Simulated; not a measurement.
**Simulated STM of Ir(221)**

Wanted: filled- and empty-state images of Ir(221).

Main program and level: unnamed code; plane-wave DFT, LDA, built-in PAW, in the first sound run; inputs show where later runs differ.

Most raw output is cut from this account.

### 1. Starting point

The cell holds 15 atoms: 15 Ir. Its edges and angles: a = 2.715 Å, b = 8.146 Å, c = 25.960 Å, α = 90.0°, β = 90.0°, γ = 90.0°. Vacuum lies along c.

### 2. Relaxation

The structure is relaxed first, because levels and dipoles at a surface follow the positions of the outer atoms.

input.yaml

```yaml
crystal:
  lattice:
    - [2.71529004, 0.0, 0.0]
    - [0.0, 8.14587012, 0.0]
    - [0.0, 0.0, 25.96]
  atoms:
    - { symbol: Ir, position: [0.5, 0.83333333, 0.3274268105] }
    - { symbol: Ir, position: [0.0, 0.11111111, 0.3520801233] }
    - { symbol: Ir, position: [0.5, 0.38888889, 0.3767334361] }
    - { symbol: Ir, position: [0.0, 0.66666667, 0.4013867488] }
    - { symbol: Ir, position: [0.5, 0.94444444, 0.4260400616] }
    - { symbol: Ir, position: [0.0, 0.22222222, 0.4506933744] }
    - { symbol: Ir, position: [0.5, 0.5, 0.4753466872] }
    - { symbol: Ir, position: [0.0, 0.77777778, 0.5] }
    - { symbol: Ir, position: [0.5, 0.05555556, 0.5246533128] }
    - { symbol: Ir, position: [0.0, 0.33333333, 0.5493066256] }
    - { symbol: Ir, position: [0.5, 0.61111111, 0.5739599384] }
    - { symbol: Ir, position: [0.0, 0.88888889, 0.5986132512] }
    - { symbol: Ir, position: [0.5, 0.16666667, 0.6232665639] }
    - { symbol: Ir, position: [0.0, 0.44444444, 0.6479198767] }
    - { symbol: Ir, position: [0.5, 0.72222222, 0.6725731895] }
kpoints:
  mp_grid: { grid: [10, 4, 1] }
hamiltonian:
  xc: lda
scf:
  occupations: { method: fermi_dirac, width: 0.1 }
  convergence: { dr2_threshold: 1.0e-08 }
efield:
  axis: 3
  dipole_correction: true
  ramp_position: 0.97
  ramp_width: 0.06
relax:
  f_tol: 0.015
  max_steps: 90
  constraints: [{ sites: [0, 1, 2, 3, 4] }]
output:
  write_potential: true
  write_density: true
  volumetric_format: npy
```

Command:

```bash
> dft run input.yaml --threads 4 --pin off --max-ram 6144MiB --backend cpu --events-out ev --progress --plain --runs-dir out
```

Run time: 4.7 min. Hardware: 4 threads of Arm Neoverse V2, shared host; peak memory 2.3 GiB.

Step by step:

| step | energy less that of the first step (eV) | largest force component (eV/Å) |
| --- | --- | --- |
| 1 | 0.0000 | 2.0003 |
| 2 | -0.3228 | 0.8623 |
| 3 | -0.4228 | 0.2056 |
| 4 | -0.4323 | 0.0953 |
| 5 | -0.4336 | 0.0176 |
| 6 | -0.4337 | 0.0022 |

The run keeps the 2 symmetry operations that it works with, so distortions that break them were not tested.

The atoms that moved most (Å):

| atom | dx | dy | dz | length |
| --- | --- | --- | --- | --- |
| Ir15 | 0.000 | -0.111 | -0.259 | 0.281 |
| Ir14 | 0.000 | -0.018 | -0.188 | 0.188 |
| Ir13 | 0.000 | 0.023 | -0.152 | 0.153 |
| Ir11 | 0.000 | -0.021 | -0.127 | 0.129 |
| Ir10 | 0.000 | -0.031 | -0.110 | 0.115 |
| Ir9 | 0.000 | -0.007 | -0.086 | 0.087 |
| Ir6 | 0.000 | 0.013 | -0.070 | 0.071 |
| Ir7 | 0.000 | 0.001 | -0.049 | 0.050 |

Numbers from this step:

```
energy at zero smearing        : -174941.6557 eV
work function, upper face      : 5.539 eV
work function, lower face      : 5.598 eV
dipole along the normal        : 0.007274 e·Å
step between the vacuum levels : -0.05950 eV
```

The relaxation took 6 steps and lowered the energy by 0.43 eV; the largest force on the free atoms ends at 0.0022 eV/Å.

The work function of the upper face is 5.54 eV.

### 3. Band densities for the images

This step: plane-wave DFT, LDA, built-in PAW; Tersoff-Hamann images.

In the Tersoff-Hamann model the current follows the density of the states between the Fermi level and the bias, at the tip's place. That density is a faint tail, so the mesh is dense, empty bands are added and converged tightly, and narrow windows give the spectrum.

input.yaml

```yaml
crystal:
  lattice:
    - [2.71529004, 0.0, 0.0]
    - [0.0, 8.14587012, 0.0]
    - [0.0, 0.0, 25.96]
  atoms:
    - { symbol: Ir, position: [0.5, 0.83333333, 0.3274268105] }
    - { symbol: Ir, position: [0.0, 0.11111111, 0.3520801233] }
    - { symbol: Ir, position: [0.5, 0.38888889, 0.3767334361] }
    - { symbol: Ir, position: [0.0, 0.66666667, 0.4013867488] }
    - { symbol: Ir, position: [0.5, 0.94444444, 0.4260400616] }
    - { symbol: Ir, position: [0.0, 0.2238380264, 0.4479894957] }
    - { symbol: Ir, position: [0.5, 0.5001841348, 0.4734400856] }
    - { symbol: Ir, position: [0.0, 0.7780873599, 0.4982462502] }
    - { symbol: Ir, position: [0.5, 0.0546994195, 0.5213307186] }
    - { symbol: Ir, position: [0.0, 0.3295809381, 0.5450539314] }
    - { symbol: Ir, position: [0.5, 0.6084958693, 0.5690544239] }
    - { symbol: Ir, position: [0.0, 0.8925642595, 0.5980990498] }
    - { symbol: Ir, position: [0.5, 0.1694764803, 0.6174205567] }
    - { symbol: Ir, position: [0.0, 0.4422748837, 0.6406930743] }
    - { symbol: Ir, position: [0.5, 0.7086195639, 0.6626070505] }
kpoints:
  mp_grid: { grid: [22, 8, 1] }
hamiltonian:
  xc: lda
scf:
  occupations: { method: fermi_dirac, width: 0.05 }
  convergence: { dr2_threshold: 1.0e-09 }
  n_extra_bands: 30
efield:
  axis: 3
  dipole_correction: true
  ramp_position: 0.97
  ramp_width: 0.06
output:
  band_densities:
    - { e_range: [-0.2, 0] }
    - { e_range: [-0.7, 0] }
    - { e_range: [-1.5, 0] }
    - { e_range: [0, 0.2] }
    - { e_range: [0, 0.7] }
    - { e_range: [0, 1.5] }
    - { e_range: [-2.0, -1.8] }
    - { e_range: [-1.8, -1.6] }
    - { e_range: [-1.6, -1.4] }
    - { e_range: [-1.4, -1.2] }
    - { e_range: [-1.2, -1.0] }
    - { e_range: [-1.0, -0.8] }
    - { e_range: [-0.8, -0.6] }
    - { e_range: [-0.6, -0.4] }
    - { e_range: [-0.4, -0.2] }
    - { e_range: [0.2, 0.4] }
    - { e_range: [0.4, 0.6] }
    - { e_range: [0.6, 0.8] }
    - { e_range: [0.8, 1.0] }
    - { e_range: [1.0, 1.2] }
    - { e_range: [1.2, 1.4] }
    - { e_range: [1.4, 1.6] }
    - { e_range: [1.6, 1.8] }
    - { e_range: [1.8, 2.0] }
  band_residual_tolerance: 0.0001
  dos: { projected: true, e_range: [-5, 4] }
  write_potential: true
  write_density: true
  volumetric_format: npy
```

The job ended after 6.7 min (4 threads; peak memory 5.8 GiB; 27 min of CPU time).

Numbers from this step:

- energy at zero smearing: -174941.6127 eV
- work function, upper face: 5.538 eV
- work function, lower face: 5.592 eV
- dipole along the normal: 0.006587 e·Å
- decay constant at -0.2 V: 1.285 Å⁻¹
- decay constant at -0.7 V: 1.312 Å⁻¹
- decay constant at -1.5 V: 1.340 Å⁻¹
- decay constant at +0.2 V: 1.257 Å⁻¹
- decay constant at +0.7 V: 1.225 Å⁻¹
- decay constant at +1.5 V: 1.186 Å⁻¹
- step between the vacuum levels: -0.05388 eV

Tip height over the top atom over a1 and a2. Constant current at the density 1.659e-04 e/Å^3, sample bias +0.7 V.

Ten even steps from '_' (2.12 Å) to '@' (3.40 Å), each cell a mean:
```
============++++++++++++++++++==========
****************************************
############%%%%%%%%%%%%%%%%%%##########
%%%%%%%%%%@@@@@@@@@@@@@@@@@@@@@@%%%%%%%%
@@@@@@@@@@@@@@@@@@@@@@@@@@@@@@@@@@@@@@@@
@@@@@@@@@@@@@@@@@@@@@@@@@@@@@@@@@@@@@@@@
@@@@@@@@@@@@@@@@@@@@@@@@@@@@@@@@@@@@@@@@
@@@@@@@@@@@@@@@@@@@@@@@@@@@@@@@@@@@@@@@@
%%%%%%%%%%%%%%%%%%%%%%%%%%%%%%%%%%%%%%%%
########################################
****************************************
++++++++++++++++++++++++++++++++++++++++
========================================
==========----------------------========
--------------::::::::::::::------------
::::::::::::::::::::::::::::::::::::::::
........................................
________________________________________
________________________________________
________________________________________
__________......................________
::::::::::::::::::::::::::::::::::::::::
```
Columns: a1 from 0 to 0.95; rows upwards: a2 from 0 to 0.967.

Tip height over the top atom over a1 and a2. Constant current at the density 3.641e-04 e/Å^3, sample bias +1.5 V.

Ten even steps from '_' (2.12 Å) to '@' (3.43 Å), each cell a mean:
```
==========++++++++++++++++++++++========
****************************************
############%%%%%%%%%%%%%%%%%%##########
%%%%%%%%%%%%@@@@@@@@@@@@@@@@@@%%%%%%%%%%
@@@@@@@@@@@@@@@@@@@@@@@@@@@@@@@@@@@@@@@@
@@@@@@@@@@@@@@@@@@@@@@@@@@@@@@@@@@@@@@@@
@@@@@@@@@@@@@@@@@@@@@@@@@@@@@@@@@@@@@@@@
%%%%%%@@@@@@@@@@@@@@@@@@@@@@@@@@@@@@%%%%
%%%%%%%%%%%%%%%%%%%%%%%%%%%%%%%%%%%%%%%%
########################################
****************************************
++++++++++======================++++++++
================----------==============
----------------------------------------
------::::::::::::::::::::::::::::::----
::::::::::......................::::::::
..............______________............
________________________________________
________________________________________
________________________________________
____..................................__
::::::::::::::--------------::::::::::::
```
Columns: a1 from 0 to 0.95; rows upwards: a2 from 0 to 0.967.

Tip height over the top atom over a1 and a2. Constant current at the density 1.047e-05 e/Å^3, sample bias +1.5 V.

Ten even steps from '0' (3.79 Å) to '9' (4.83 Å), each cell a mean:
```
66666666666666666666
77777777777777777777
88888888888888888888
99999999999999999999
99999999999999999999
99999999999999999999
99999999999999999999
99999999999999999999
88888888888888888888
77777778888888777777
66666666677766666666
55555555555555555555
44444444444444444444
33333333333333333333
22221111111111111222
11111111000001111111
00000000000000000000
00000000000000000000
00000000000000000000
11111111111111111111
22222222222222222222
44444444444444444444
```
Columns: a1 from 0 to 0.95; rows upwards: a2 from 0 to 0.967.

Tip height over the top atom over a1 and a2. Constant current at the density 2.425e-06 e/Å^3, sample bias -0.7 V.

Ten even steps from '0' (3.80 Å) to '9' (4.79 Å), each cell a mean:
```
55555555555555555555
66666666666666666666
77777777777777777777
88888888888888888888
99999999999999999999
99999999999999999999
99999999999999999999
99999999999999999999
99999999999999999999
88888888888888888888
78888888888888888888
66666777777777776666
55556666666666666555
44444444444444444444
33333333333333333333
22222222222222222222
11111111111111111111
00000000000000000000
00000000000000000000
00000000000000000000
11111111111111111111
33333333333333333333
```
Columns: a1 from 0 to 0.95; rows upwards: a2 from 0 to 0.967.

Density over a1 and a2. Constant height 4.5 Å over the top atom, sample bias +0.2 V.

Ten even steps from '_' (0.22 × 1e-6 e/Å³) to '@' (2.77 × 1e-6 e/Å³), each cell a mean:
```
::::::::::::::::::::::::::::::::::::::::
========================================
++++++++++++++++++++++++++++++++++++++++
########################################
%%%%%%%%@@@@@@@@@@@@@@@@@@@@@@@@@@%%%%%%
@@@@@@@@@@@@@@@@@@@@@@@@@@@@@@@@@@@@@@@@
@@@@@@@@@@@@@@@@@@@@@@@@@@@@@@@@@@@@@@@@
%%%%%%%%%%%%@@@@@@@@@@@@@@@@@@%%%%%%%%%%
########################################
++++++++++++++++++++++++++++++++++++++++
========================================
::::::::::::::::::::::::::::::::::::::::
........................................
........................................
________________________________________
________________________________________
________________________________________
________________________________________
________________________________________
________________________________________
________________________________________
........................................
```
Columns: a1 from 0 to 0.95; rows upwards: a2 from 0 to 0.967.

The local density of states 4 A over the top atom by energy, zero at the Fermi level; values in e/(Å³ eV):

| energy (eV) | mean over the cell | over Ir (atom 15) |
| --- | --- | --- |
| -1.90 | 3.4e-6 | 6.4e-6 |
| -1.70 | 3.8e-6 | 6.3e-6 |
| -1.50 | 3.3e-6 | 5.6e-6 |
| -1.30 | 5.6e-6 | 9.8e-6 |
| -1.10 | 7.8e-6 | 1.5e-5 |
| -0.90 | 9.8e-6 | 2.1e-5 |
| -0.70 | 7.8e-6 | 1.8e-5 |
| -0.50 | 1.1e-5 | 2.4e-5 |
| -0.30 | 1.4e-5 | 3.1e-5 |
| -0.10 | 1.7e-5 | 4.2e-5 |
| 0.10 | 2.1e-5 | 5.3e-5 |
| 0.30 | 1.5e-5 | 3.6e-5 |
| 0.50 | 2.4e-5 | 5.5e-5 |
| 0.70 | 2.1e-5 | 5.5e-5 |
| 0.90 | 2.2e-5 | 5.6e-5 |
| 1.10 | 2.2e-5 | 5.4e-5 |
| 1.30 | 3.2e-5 | 7.8e-5 |
| 1.50 | 3.4e-5 | 7.8e-5 |
| 1.70 | 5.2e-5 | 1.1e-4 |
| 1.90 | 4.1e-5 | 8.8e-5 |

States from -0.2 to 0 eV. The planar mean of the window's density by height over the top atom:

| height over the top atom (Å) | planar mean of the window's density (e/Å³) |
| --- | --- |
| 1.50 | 0.00175 |
| 1.75 | 9.8e-4 |
| 2.00 | 5.3e-4 |
| 2.25 | 2.9e-4 |
| 2.50 | 1.6e-4 |
| 2.75 | 8.3e-5 |
| 3.00 | 4.4e-5 |
| 3.25 | 2.3e-5 |
| 3.50 | 1.2e-5 |
| 3.75 | 6.5e-6 |
| 4.00 | 3.4e-6 |
| 4.25 | 1.8e-6 |
| 4.50 | 9.4e-7 |
| 4.75 | 5.0e-7 |
| 5.00 | 2.6e-7 |
| 5.25 | 1.4e-7 |
| 5.50 | 7.2e-8 |
| 5.75 | 3.8e-8 |
| 6.00 | 2.0e-8 |
| 6.25 | 1.1e-8 |
| 6.50 | 5.6e-9 |
| 6.75 | 2.9e-9 |
| 7.00 | 1.6e-9 |

Projected DOS per atom over height of the atomic layer and energy from the Fermi level. Layers: Ir Ir Ir Ir Ir Ir Ir Ir Ir Ir Ir Ir Ir Ir Ir from below.

Ten even steps from '0' (0.15 states/eV) to '9' (2.12 states/eV), each cell a mean:
```
000000000000000
000000000000000
000000000000000
000000000000000
000000000000000
000000000001111
222222323232223
555565676665555
665556555655556
765444232444556
965443333344558
755433333334556
656443434344555
955433545334557
945432343234458
656433333334656
897544333345687
687554454445776
678768777767775
446655766656755
544644454445445
343644454446435
```
Columns: height of the atomic layer (Å) from 8.5 to 17.2 (not evenly spaced); rows upwards: energy from the Fermi level (eV) from -4.97 to 3.92.

Band density in the cb plane at fractional x = 0.500, with atoms of Ir within 0.2 Å of it.

Ten steps, logarithmic in the rise over the least value, from '0' (0.00 Å⁻³) to '9' (0.17 Å⁻³), each cell a mean:
```
01244544312678774246654211111111100000000000
02357788632678864123432122222222211000000000
12468999851477763111211122222344421100000000
12468989961255542122110112113567642100000000
12357889851123221222211222137888753210000000
01346887631121101122124543148988864210000000
01234554212221101111146775248999975310000000
00122332112222123321257876326998864210000000
00011222111111246642357776414666653210000000
00001122222111357764357887411233432100000000
00001134554321466764235665322222321100000000
00001245777642357764112343222333221000000000
00001246887763257653111111122233211000000000
00001246878873134432112210111122210000000000
00000134677862012211122211221111110000000000
00000112355531121100122124554221100000000000
00001111122211222111121047776532100000000000
00011222111011221123432158877753100000000000
00012222221011111245663257778753100000000000
00012233321123210256764235677753100000000000
00112222222356542256765323455542100000000000
00123221112578764246765311122321100000000000
```
Columns run along c (16.0 Å, from fractional 0.24 to 0.86 of the cell), rows up along b (8.1 Å). Atoms in or near the plane, at fractional coordinates: Ir at (0.33, 0.83), Ir at (0.38, 0.39), Ir at (0.43, 0.94), Ir at (0.47, 0.50), Ir at (0.52, 0.05), Ir at (0.57, 0.61), Ir at (0.62, 0.17), Ir at (0.66, 0.71).

Band density in the cb plane at fractional x = 0.500, with atoms of Ir within 0.2 Å of it.

Ten steps, logarithmic in the rise over the least value, from '0' (0.00 Å⁻³) to '9' (0.49 Å⁻³), each cell a mean:
```
01234555312678764346764211111111100000000000
12357898642577874123432222221222211000000000
12468999862467863112211122222344431100000000
12479999962245642222210122213567642100000000
12468999851123322222212222136888753210000000
02356888631221101222234553148998864210000000
01234565312222111211246775248999974210000000
00123333212322223321257876337998864210000000
00011222112211246653357887424676653210000000
00001122332111367765456887411233432100000000
00001134555322467765335775322222221100000000
00001245787642367764212443223332211000000000
00001247888863257753111211123332211000000000
00001247888973134532222210122222210000000000
00001235678862012211222211232122110000000000
00001123456531122101122124554322100000000000
00001122223211222111121147876542100000000000
00011222121112222223432158988753200000000000
00012233222012211246663258888864200000000000
00012233332123211257775346788753100000000000
00112222222356532357765323466542100000000000
01122221112578764457775311223321100000000000
```
Columns run along c (16.0 Å, from fractional 0.24 to 0.86 of the cell), rows up along b (8.1 Å). Atoms in or near the plane, at fractional coordinates: Ir at (0.33, 0.83), Ir at (0.38, 0.39), Ir at (0.43, 0.94), Ir at (0.47, 0.50), Ir at (0.52, 0.05), Ir at (0.57, 0.61), Ir at (0.62, 0.17), Ir at (0.66, 0.71).

Band density in the cb plane at fractional x = 0.500, with atoms of Ir within 0.2 Å of it.

Ten steps, logarithmic in the rise over the least value, from '0' (0.00 Å⁻³) to '9' (0.82 Å⁻³), each cell a mean:
```
01235565423688765456775322222221100000000000
02357898743578874224553233322222211000000000
12468999963468864112221233322344421100000000
12468999963256653223211223224567642100000000
12468999852133322333222332136888753210000000
01357888641222111233234554248999864210000000
01234565422333212221247875258999874210000000
00123333222333234432358886347998864210000000
00011222222222357754467887524676653210000000
00001123343222478875456887522344432100000000
00001234666432578876445776322223321100000000
00001246788653478875323443233333321000000000
00001357898874357874212221233333221000000000
00001357889974235553233211222233211000000000
00001246789863122222333222333332210000000000
00001234567642222101232235665432210000000000
00011233334322333211221147987653210000000000
00012333232112332234542258988864210000000000
00012333332112222357764358888864210000000000
00112333332233321368876346788753200000000000
00122222322466543467876423566542100000000000
01123332113588764567886322334322100000000000
```
Columns run along c (16.0 Å, from fractional 0.24 to 0.86 of the cell), rows up along b (8.1 Å). Atoms in or near the plane, at fractional coordinates: Ir at (0.33, 0.83), Ir at (0.38, 0.39), Ir at (0.43, 0.94), Ir at (0.47, 0.50), Ir at (0.52, 0.05), Ir at (0.57, 0.61), Ir at (0.62, 0.17), Ir at (0.66, 0.71).

By hand: a state at energy E under a flat barrier decays with κ = 0.512 √(barrier in eV) Å⁻¹. For the window at +0.2 V the mean barrier is 5.54 − (+0.10) = 5.44 eV, so κ = 1.19 Å⁻¹ for states at the zone centre; the fit gives 1.26 Å⁻¹. It is larger, as for states with momentum along the surface, which decay faster.

Over the biases and setpoints the corrugation runs from 0.93 to 1.5 Å.

(Continued in part 2 of 2.)

[Logs are printed without paths, hosts, clocks, repeated set-up lines and the standing remarks that a program may print on its own settings, such as how far it seeks lower states.]

[Hosts, paths, dates, database ids (printed as entryN), source tags and the programs' standing remarks are cut or masked in the printed files.]
